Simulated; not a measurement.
# A breaking trace: CN, between Au (111) faces with pyramids, part 4 of 5

Aim: conductance and force as the electrodes are drawn apart.

DFT PBE, plane waves, PAW; relaxation of a junction, electrodes held but for their tips (the session's first sound run).

So far, transmission at the energy nearest the Fermi level, one spin: step 3 (transmission between the leads, displacement 0 Å) 0.0674; step 5 (displacement 0.4 Å) 0.0621; step 7 (displacement 0.8 Å) 0.0243.

### 8. Relaxation of the scattering region, displacement 1.2 Å

This step: DFT PBE, plane waves, PAW; relaxation of a junction, electrodes held but for their tips.

The electrodes are moved to a displacement of 1.2 Å, starting from the last relaxed geometry, with the added length put in thirds behind each tip atom and into one gap between the tips; the free atoms then relax.

The cell differs from the one that the last finished run ended in (c 27.324 → 27.724 Å).

The input, input.yaml:

```yaml
crystal:
  lattice:
    - [8.8246926292, 0.0, 0.0]
    - [4.4123463146, 7.6424079975, 0.0]
    - [0.0, 0.0, 27.7240452817]
  atoms:
    - { symbol: Au, position: [0.722222222, 0.722222222, 0.0] }
    - { symbol: Au, position: [0.722222222, 0.055555556, 0.0] }
    - { symbol: Au, position: [0.722222222, 0.388888889, 0.0] }
    - { symbol: Au, position: [0.055555556, 0.722222222, 0.0] }
    - { symbol: Au, position: [0.055555556, 0.055555556, 0.0] }
    - { symbol: Au, position: [0.055555556, 0.388888889, 0.0] }
    - { symbol: Au, position: [0.388888889, 0.722222222, 0.0] }
    - { symbol: Au, position: [0.388888889, 0.055555556, 0.0] }
    - { symbol: Au, position: [0.388888889, 0.388888889, 0.0] }
    - { symbol: Au, position: [0.833333333, 0.833333333, 0.086631554] }
    - { symbol: Au, position: [0.833333333, 0.166666667, 0.086631554] }
    - { symbol: Au, position: [0.833333333, 0.5, 0.086631554] }
    - { symbol: Au, position: [0.166666667, 0.833333333, 0.086631554] }
    - { symbol: Au, position: [0.166666667, 0.166666667, 0.086631554] }
    - { symbol: Au, position: [0.166666667, 0.5, 0.086631554] }
    - { symbol: Au, position: [0.5, 0.833333333, 0.086631554] }
    - { symbol: Au, position: [0.5, 0.166666667, 0.086631554] }
    - { symbol: Au, position: [0.5, 0.5, 0.086631554] }
    - { symbol: Au, position: [0.944444444, 0.944444444, 0.173263106] }
    - { symbol: Au, position: [0.944444444, 0.277777778, 0.173263106] }
    - { symbol: Au, position: [0.944444444, 0.611111111, 0.173263106] }
    - { symbol: Au, position: [0.277777778, 0.944444444, 0.173263106] }
    - { symbol: Au, position: [0.277777778, 0.277777778, 0.173263106] }
    - { symbol: Au, position: [0.277777778, 0.611111111, 0.173263106] }
    - { symbol: Au, position: [0.611111111, 0.944444444, 0.173263106] }
    - { symbol: Au, position: [0.611111111, 0.277777778, 0.173263106] }
    - { symbol: Au, position: [0.611111111, 0.611111111, 0.173263106] }
    - { symbol: Au, position: [0.390773706, 0.390773706, 0.254030626] }
    - { symbol: Au, position: [0.718452587, 0.390773706, 0.254030626] }
    - { symbol: Au, position: [0.390773706, 0.718452587, 0.254030626] }
    - { symbol: Au, position: [0.5, 0.5, 0.339331362] }
    - { symbol: C, position: [0.5, 0.5, 0.411575342], spin: 0.4 }
    - { symbol: "N", position: [0.5, 0.5, 0.458650921], spin: 0.4 }
    - { symbol: Au, position: [0.5, 0.5, 0.577775715] }
    - { symbol: Au, position: [0.611705045, 0.611705045, 0.659710506] }
    - { symbol: Au, position: [0.276589911, 0.611705045, 0.659710506] }
    - { symbol: Au, position: [0.611705045, 0.276589911, 0.659710506] }
    - { symbol: Au, position: [0.388888889, 0.388888889, 0.740105338] }
    - { symbol: Au, position: [0.388888889, 0.722222222, 0.740105338] }
    - { symbol: Au, position: [0.388888889, 0.055555556, 0.740105338] }
    - { symbol: Au, position: [0.722222222, 0.388888889, 0.740105338] }
    - { symbol: Au, position: [0.722222222, 0.722222222, 0.740105338] }
    - { symbol: Au, position: [0.722222222, 0.055555556, 0.740105338] }
    - { symbol: Au, position: [0.055555556, 0.388888889, 0.740105338] }
    - { symbol: Au, position: [0.055555556, 0.722222222, 0.740105338] }
    - { symbol: Au, position: [0.055555556, 0.055555556, 0.740105338] }
    - { symbol: Au, position: [0.5, 0.5, 0.826736894] }
    - { symbol: Au, position: [0.5, 0.833333333, 0.826736894] }
    - { symbol: Au, position: [0.5, 0.166666667, 0.826736894] }
    - { symbol: Au, position: [0.833333333, 0.5, 0.826736894] }
    - { symbol: Au, position: [0.833333333, 0.833333333, 0.826736894] }
    - { symbol: Au, position: [0.833333333, 0.166666667, 0.826736894] }
    - { symbol: Au, position: [0.166666667, 0.5, 0.826736894] }
    - { symbol: Au, position: [0.166666667, 0.833333333, 0.826736894] }
    - { symbol: Au, position: [0.166666667, 0.166666667, 0.826736894] }
    - { symbol: Au, position: [0.611111111, 0.611111111, 0.913368446] }
    - { symbol: Au, position: [0.611111111, 0.944444444, 0.913368446] }
    - { symbol: Au, position: [0.611111111, 0.277777778, 0.913368446] }
    - { symbol: Au, position: [0.944444444, 0.611111111, 0.913368446] }
    - { symbol: Au, position: [0.944444444, 0.944444444, 0.913368446] }
    - { symbol: Au, position: [0.944444444, 0.277777778, 0.913368446] }
    - { symbol: Au, position: [0.277777778, 0.611111111, 0.913368446] }
    - { symbol: Au, position: [0.277777778, 0.944444444, 0.913368446] }
    - { symbol: Au, position: [0.277777778, 0.277777778, 0.913368446] }
magnetization:
  spin_polarized: true
kpoints:
  mp_grid: { grid: [2, 2, 1] }
scf:
  occupations: { method: fermi_dirac, width: 0.1 }
hamiltonian:
  xc: pbe
relax:
  constraints:
    - { sites: [0, 1, 2, 3, 4, 5, 6, 7, 8, 9, 10, 11, 12, 13, 14, 15, 16, 17, 18, 19, 20, 21, 22, 23, 24, 25, 26, 37, 38, 39, 40, 41, 42, 43, 44, 45, 46, 47, 48, 49, 50, 51, 52, 53, 54, 55, 56, 57, 58, 59, 60, 61, 62, 63] }
  f_tol: 0.05
  max_steps: 45
```

Launch:

```
$ dft run input.yaml --threads 16 --pin off --max-ram 61440MiB --backend cuda --events-out ev --progress --plain --runs-dir out --max-vram 78GiB
```

Numbers of over 12 decimals in the logs are rounded to 6 here.

Log:

```text
[...]
Crystal: 64 atoms, lattice volume = 1869.762 Å³
Basis set: ecut = 420 eV, 36495 PW (Γ), exchange–correlation on 120×120×384 points (8 copies of the dense FFT grid, shifted against one another)
Bands: 713, of which v1, the nominal top of the filled ones, is band 594 counted from 1 (593 counted from 0)
Symmetry: 6 space group operations
[...]
k-points: 2 of 4
[...]
Starting moments: Σ|m| = 0.8 μB on 2 of 64 sites
[...]
- { symbol: Au, position: [0.055556, 0.388889, 0.0] }
    - { symbol: Au, position: [0.388889, 0.722222222, 0.0] }
    - { symbol: Au, position: [0.388889, 0.055556, 0.0] }
[...]
- { symbol: C, position: [0.5, 0.500000, 0.404452] }
    - { symbol: N, position: [0.5, 0.500000, 0.446696] }
[...]
- { symbol: Au, position: [0.944444, 0.277777778, 0.913368446] }
    - { symbol: Au, position: [0.277777778, 0.611111, 0.913368446] }
    - { symbol: Au, position: [0.277778, 0.944444, 0.913368446] }
    - { symbol: Au, position: [0.277778, 0.277777778, 0.913368446] }
[key lines of the parts left out:]
SCF converged after 9 iterations
```

Run time: 13 s. Hardware: 1 × NVIDIA GB200 with 16 threads of Arm Neoverse V2, shared host; peak memory 1.8 GiB.

Step by step:

```csv
step,energy less that of the first step (eV),largest force component (eV/Å)
1,0.0000,9.1187
2,-0.7922,2.2731
3,-0.8484,1.4793
4,-0.8575,0.3277
5,-0.8594,0.0305
6,-0.8594,0.0300
```

The run keeps the 6 symmetry operations that it works with, so distortions that break them were not tested.

The atoms that moved most (Å):

```csv
atom,dx,dy,dz,length
N33,0.000,0.000,-0.331,0.331
C32,0.000,0.000,-0.198,0.198
Au31,0.000,0.000,-0.185,0.185
Au34,0.000,0.000,0.183,0.183
Au36,-0.014,0.008,0.013,0.021
Au37,0.000,-0.016,0.013,0.021
Au35,0.014,0.008,0.013,0.021
Au29,0.009,-0.005,-0.014,0.018
```

The largest force component on a free atom ends at 0.030 eV/Å, under the limit of 0.05. The apex atoms end 6.98 Å apart, and their nearest bridge atoms lie at 1.99 Å (Au–C) and 3.82 Å (Au–N).

### 9. The open system, displacement 1.2 Å

This step: DFT PBE, plane waves, PAW; transmission of a junction between electrodes.

The transmission is computed for this geometry in the same way.

The input, input.yaml:

```yaml
crystal:
  lattice:
    - [8.8246926292, 0.0, 0.0]
    - [4.4123463146, 7.6424079975, 0.0]
    - [0.0, 0.0, 27.7240452817]
  atoms:
    - { symbol: Au, position: [0.722222222, 0.722222222, 0.0] }
    - { symbol: Au, position: [0.722222222, 0.055555556, 0.0] }
    - { symbol: Au, position: [0.722222222, 0.388888889, 0.0] }
    - { symbol: Au, position: [0.055555556, 0.722222222, 0.0] }
    - { symbol: Au, position: [0.0555555557, 0.0555555557, 0.0] }
    - { symbol: Au, position: [0.0555555557, 0.3888888887, 0.0] }
    - { symbol: Au, position: [0.388888889, 0.722222222, 0.0] }
    - { symbol: Au, position: [0.3888888887, 0.0555555557, 0.0] }
    - { symbol: Au, position: [0.388888889, 0.388888889, 0.0] }
    - { symbol: Au, position: [0.8333333333, 0.8333333333, 0.086631554] }
    - { symbol: Au, position: [0.833333333, 0.166666667, 0.086631554] }
    - { symbol: Au, position: [0.833333333, 0.5, 0.086631554] }
    - { symbol: Au, position: [0.166666667, 0.833333333, 0.086631554] }
    - { symbol: Au, position: [0.1666666667, 0.1666666667, 0.086631554] }
    - { symbol: Au, position: [0.166666667, 0.5, 0.086631554] }
    - { symbol: Au, position: [0.5, 0.833333333, 0.086631554] }
    - { symbol: Au, position: [0.5, 0.166666667, 0.086631554] }
    - { symbol: Au, position: [0.5, 0.5, 0.086631554] }
    - { symbol: Au, position: [0.9444444443, 0.9444444443, 0.173263106] }
    - { symbol: Au, position: [0.944444444, 0.277777778, 0.173263106] }
    - { symbol: Au, position: [0.9444444443, 0.6111111113, 0.173263106] }
    - { symbol: Au, position: [0.277777778, 0.944444444, 0.173263106] }
    - { symbol: Au, position: [0.277777778, 0.277777778, 0.173263106] }
    - { symbol: Au, position: [0.277777778, 0.611111111, 0.173263106] }
    - { symbol: Au, position: [0.6111111113, 0.9444444443, 0.173263106] }
    - { symbol: Au, position: [0.611111111, 0.277777778, 0.173263106] }
    - { symbol: Au, position: [0.611111111, 0.611111111, 0.173263106] }
    - { symbol: Au, position: [0.3900666649, 0.3900666649, 0.2535289945] }
    - { symbol: Au, position: [0.7198666702, 0.3900666649, 0.2535289945] }
    - { symbol: Au, position: [0.3900666649, 0.7198666702, 0.2535289945] }
    - { symbol: Au, position: [0.5, 0.5, 0.3326529504] }
    - { symbol: C, position: [0.5, 0.5, 0.4044515152] }
    - { symbol: "N", position: [0.5, 0.5, 0.4466958054] }
    - { symbol: Au, position: [0.5, 0.5, 0.5843700569] }
    - { symbol: Au, position: [0.612782652, 0.612782652, 0.660172148] }
    - { symbol: Au, position: [0.274434696, 0.612782652, 0.660172148] }
    - { symbol: Au, position: [0.612782652, 0.274434696, 0.660172148] }
    - { symbol: Au, position: [0.388888889, 0.388888889, 0.740105338] }
    - { symbol: Au, position: [0.388888889, 0.722222222, 0.740105338] }
    - { symbol: Au, position: [0.3888888887, 0.0555555557, 0.740105338] }
    - { symbol: Au, position: [0.722222222, 0.388888889, 0.740105338] }
    - { symbol: Au, position: [0.722222222, 0.722222222, 0.740105338] }
    - { symbol: Au, position: [0.722222222, 0.055555556, 0.740105338] }
    - { symbol: Au, position: [0.0555555557, 0.3888888887, 0.740105338] }
    - { symbol: Au, position: [0.055555556, 0.722222222, 0.740105338] }
    - { symbol: Au, position: [0.0555555557, 0.0555555557, 0.740105338] }
    - { symbol: Au, position: [0.5, 0.5, 0.826736894] }
    - { symbol: Au, position: [0.5, 0.833333333, 0.826736894] }
    - { symbol: Au, position: [0.5, 0.166666667, 0.826736894] }
    - { symbol: Au, position: [0.833333333, 0.5, 0.826736894] }
    - { symbol: Au, position: [0.8333333333, 0.8333333333, 0.826736894] }
    - { symbol: Au, position: [0.833333333, 0.166666667, 0.826736894] }
    - { symbol: Au, position: [0.166666667, 0.5, 0.826736894] }
    - { symbol: Au, position: [0.166666667, 0.833333333, 0.826736894] }
    - { symbol: Au, position: [0.1666666667, 0.1666666667, 0.826736894] }
    - { symbol: Au, position: [0.611111111, 0.611111111, 0.913368446] }
    - { symbol: Au, position: [0.6111111113, 0.9444444443, 0.913368446] }
    - { symbol: Au, position: [0.611111111, 0.277777778, 0.913368446] }
    - { symbol: Au, position: [0.9444444443, 0.6111111113, 0.913368446] }
    - { symbol: Au, position: [0.9444444443, 0.9444444443, 0.913368446] }
    - { symbol: Au, position: [0.944444444, 0.277777778, 0.913368446] }
    - { symbol: Au, position: [0.277777778, 0.611111111, 0.913368446] }
    - { symbol: Au, position: [0.277777778, 0.944444444, 0.913368446] }
    - { symbol: Au, position: [0.277777778, 0.277777778, 0.913368446] }
kpoints:
  mp_grid: { grid: [4, 4, 1] }
scf:
  occupations: { method: fermi_dirac, width: 0.1 }
hamiltonian:
  xc: pbe
output:
  transmission:
    leads: [[55, 0]]
    e_range: [-0.42, 0.42]
    de: 0.035
    kmesh: [4, 4]
  write_potential: true
  write_density: true
  volumetric_format: npy
```

Log:

```text
[...]
Crystal: 64 atoms, lattice volume = 1869.762 Å³
Basis set: ecut = 420 eV, 36495 PW (Γ)
Bands: 713, of which v1, the nominal top of the filled ones, is band 594 counted from 1 (593 counted from 0)
Symmetry: 6 space group operations
[...]
k-points: 4 of 16 (time reversal used)
[...]
transmission: 160 of 160 steps passed
[...]
SCF converged after 10 iterations
[...]
--- Transmission ---
  basis      : 595 plane waves across, 40 finite elements along
  points     : 4, standing for a mesh of 4 x 4
  on the GPU : 4 of these points
[...]
filled         : 7.2 meV over the level at which it is neutral
    channels       : 7.687500e0 a spin
[...]
junction   : crystal 0 to crystal 0, -0.50 to 24.82 Å
    transmission   : 9.015041e-3 a spin
[...]
resistance     : 9.6232e-1 Ω µm² beyond half of each lead's own
```

It took 71 s on 1 × NVIDIA GB200 with 16 threads; peak memory 6.2 GiB.

Transmission, one spin against energy, zero at the Fermi level:

energy (eV), transmission, one spin and a bar from the least value:
```
   -0.420    0.00938 ##############################
   -0.385    0.00920 ############################
   -0.350    0.00905 ##########################
   -0.315    0.00889 ########################
   -0.245    0.00873 ######################
   -0.210    0.00882 #######################
   -0.175    0.00878 ######################
   -0.140    0.00897 #########################
   -0.105    0.00885 #######################
   -0.070    0.00888 ########################
   -0.035    0.00896 #########################
    0.000    0.00902 #########################
    0.035    0.00909 ##########################
    0.070    0.00928 #############################
    0.105    0.00925 ############################
    0.140    0.00935 #############################
    0.175    0.00939 ##############################
    0.210    0.00699 
    0.245    0.00744 ######
    0.315    0.00828 ################
    0.350    0.00852 ###################
    0.385    0.00852 ###################
    0.420    0.00834 #################
```

The conductance is 0.00903 G₀. The conductance is 0.37 times that of the last run that gave one. The lead's Hamiltonian steps by 51.3 meV, which the program calls too much for a lead. The largest term of the program's error estimate is 22 %, from the steps of its leads' Hamiltonians or their offsets.

### 10. Relaxation of the scattering region, displacement 1.7 Å

This step: DFT PBE, plane waves, PAW; relaxation of a junction, electrodes held but for their tips.

The electrodes are moved to a displacement of 1.7 Å, starting from the last relaxed geometry, with the added length put in thirds behind each tip atom and into one gap between the tips; the free atoms then relax.

The cell differs from the one that the last finished run ended in (c 27.724 → 28.224 Å).

The input, input.yaml:

```yaml
crystal:
  lattice:
    - [8.8246926292, 0.0, 0.0]
    - [4.4123463146, 7.6424079975, 0.0]
    - [0.0, 0.0, 28.2240452817]
  atoms:
    - { symbol: Au, position: [0.722222222, 0.722222222, 0.0] }
    - { symbol: Au, position: [0.722222222, 0.055555556, 0.0] }
    - { symbol: Au, position: [0.722222222, 0.388888889, 0.0] }
    - { symbol: Au, position: [0.055555556, 0.722222222, 0.0] }
    - { symbol: Au, position: [0.055555556, 0.055555556, 0.0] }
    - { symbol: Au, position: [0.055555556, 0.388888889, 0.0] }
    - { symbol: Au, position: [0.388888889, 0.722222222, 0.0] }
    - { symbol: Au, position: [0.388888889, 0.055555556, 0.0] }
    - { symbol: Au, position: [0.388888889, 0.388888889, 0.0] }
    - { symbol: Au, position: [0.833333333, 0.833333333, 0.085096842] }
    - { symbol: Au, position: [0.833333333, 0.166666667, 0.085096842] }
    - { symbol: Au, position: [0.833333333, 0.5, 0.085096842] }
    - { symbol: Au, position: [0.166666667, 0.833333333, 0.085096842] }
    - { symbol: Au, position: [0.166666667, 0.166666667, 0.085096842] }
    - { symbol: Au, position: [0.166666667, 0.5, 0.085096842] }
    - { symbol: Au, position: [0.5, 0.833333333, 0.085096842] }
    - { symbol: Au, position: [0.5, 0.166666667, 0.085096842] }
    - { symbol: Au, position: [0.5, 0.5, 0.085096842] }
    - { symbol: Au, position: [0.944444444, 0.944444444, 0.170193682] }
    - { symbol: Au, position: [0.944444444, 0.277777778, 0.170193682] }
    - { symbol: Au, position: [0.944444444, 0.611111111, 0.170193682] }
    - { symbol: Au, position: [0.277777778, 0.944444444, 0.170193682] }
    - { symbol: Au, position: [0.277777778, 0.277777778, 0.170193682] }
    - { symbol: Au, position: [0.277777778, 0.611111111, 0.170193682] }
    - { symbol: Au, position: [0.611111111, 0.944444444, 0.170193682] }
    - { symbol: Au, position: [0.611111111, 0.277777778, 0.170193682] }
    - { symbol: Au, position: [0.611111111, 0.611111111, 0.170193682] }
    - { symbol: Au, position: [0.390066665, 0.390066665, 0.249037629] }
    - { symbol: Au, position: [0.71986667, 0.390066665, 0.249037629] }
    - { symbol: Au, position: [0.390066665, 0.71986667, 0.249037629] }
    - { symbol: Au, position: [0.5, 0.5, 0.332665004] }
    - { symbol: C, position: [0.5, 0.5, 0.403191629], spin: 0.4 }
    - { symbol: "N", position: [0.5, 0.5, 0.450592675], spin: 0.4 }
    - { symbol: Au, position: [0.5, 0.5, 0.585827974] }
    - { symbol: Au, position: [0.612782652, 0.612782652, 0.666192331] }
    - { symbol: Au, position: [0.274434696, 0.612782652, 0.666192331] }
    - { symbol: Au, position: [0.612782652, 0.274434696, 0.666192331] }
    - { symbol: Au, position: [0.388888889, 0.388888889, 0.744709474] }
    - { symbol: Au, position: [0.388888889, 0.722222222, 0.744709474] }
    - { symbol: Au, position: [0.388888889, 0.055555556, 0.744709474] }
    - { symbol: Au, position: [0.722222222, 0.388888889, 0.744709474] }
    - { symbol: Au, position: [0.722222222, 0.722222222, 0.744709474] }
    - { symbol: Au, position: [0.722222222, 0.055555556, 0.744709474] }
    - { symbol: Au, position: [0.055555556, 0.388888889, 0.744709474] }
    - { symbol: Au, position: [0.055555556, 0.722222222, 0.744709474] }
    - { symbol: Au, position: [0.055555556, 0.055555556, 0.744709474] }
    - { symbol: Au, position: [0.5, 0.5, 0.829806318] }
    - { symbol: Au, position: [0.5, 0.833333333, 0.829806318] }
    - { symbol: Au, position: [0.5, 0.166666667, 0.829806318] }
    - { symbol: Au, position: [0.833333333, 0.5, 0.829806318] }
    - { symbol: Au, position: [0.833333333, 0.833333333, 0.829806318] }
    - { symbol: Au, position: [0.833333333, 0.166666667, 0.829806318] }
    - { symbol: Au, position: [0.166666667, 0.5, 0.829806318] }
    - { symbol: Au, position: [0.166666667, 0.833333333, 0.829806318] }
    - { symbol: Au, position: [0.166666667, 0.166666667, 0.829806318] }
    - { symbol: Au, position: [0.611111111, 0.611111111, 0.914903158] }
    - { symbol: Au, position: [0.611111111, 0.944444444, 0.914903158] }
    - { symbol: Au, position: [0.611111111, 0.277777778, 0.914903158] }
    - { symbol: Au, position: [0.944444444, 0.611111111, 0.914903158] }
    - { symbol: Au, position: [0.944444444, 0.944444444, 0.914903158] }
    - { symbol: Au, position: [0.944444444, 0.277777778, 0.914903158] }
    - { symbol: Au, position: [0.277777778, 0.611111111, 0.914903158] }
    - { symbol: Au, position: [0.277777778, 0.944444444, 0.914903158] }
    - { symbol: Au, position: [0.277777778, 0.277777778, 0.914903158] }
magnetization:
  spin_polarized: true
kpoints:
  mp_grid: { grid: [2, 2, 1] }
scf:
  occupations: { method: fermi_dirac, width: 0.1 }
hamiltonian:
  xc: pbe
relax:
  constraints:
    - { sites: [0, 1, 2, 3, 4, 5, 6, 7, 8, 9, 10, 11, 12, 13, 14, 15, 16, 17, 18, 19, 20, 21, 22, 23, 24, 25, 26, 37, 38, 39, 40, 41, 42, 43, 44, 45, 46, 47, 48, 49, 50, 51, 52, 53, 54, 55, 56, 57, 58, 59, 60, 61, 62, 63] }
  f_tol: 0.05
  max_steps: 45
```

Log:

```text
[...]
Crystal: 64 atoms, lattice volume = 1903.483 Å³
Basis set: ecut = 420 eV, 37289 PW (Γ), exchange–correlation on 120×120×384 points (8 copies of the dense FFT grid, shifted against one another)
Bands: 713, of which v1, the nominal top of the filled ones, is band 594 counted from 1 (593 counted from 0)
Symmetry: 6 space group operations
[...]
k-points: 2 of 4
[...]
Starting moments: Σ|m| = 0.8 μB on 2 of 64 sites
[...]
- { symbol: Au, position: [0.388889, 0.722222, 0.0] }
    - { symbol: Au, position: [0.388889, 0.055556, 0.0] }
    - { symbol: Au, position: [0.388889, 0.388889, 0.0] }
[...]
- { symbol: C, position: [0.500000, 0.500000, 0.396270] }
    - { symbol: N, position: [0.500000, 0.500000, 0.437745] }
[...]
- { symbol: Au, position: [0.944444, 0.277778, 0.914903158] }
    - { symbol: Au, position: [0.277778, 0.611111111, 0.914903158] }
    - { symbol: Au, position: [0.277778, 0.944444, 0.914903158] }
    - { symbol: Au, position: [0.277778, 0.277778, 0.914903158] }
[key lines of the parts left out:]
SCF converged after 12 iterations
```

It took 16 s on 1 × NVIDIA GB200 with 16 threads; peak memory 1.9 GiB.

The largest force component on a free atom ends at 0.002 eV/Å, under the limit of 0.05. The apex atoms end 7.52 Å apart, and their nearest bridge atoms lie at 1.98 Å (Au–C) and 4.37 Å (Au–N).

[end of part 4 of 5]

[Logs are printed without paths, hosts, clocks, repeated set-up lines and the standing remarks that a program may print on its own settings, such as how far it seeks lower states.]

[Hosts, paths, dates, database ids (printed as entryN), source tags and the programs' standing remarks are cut or masked in the printed files.]
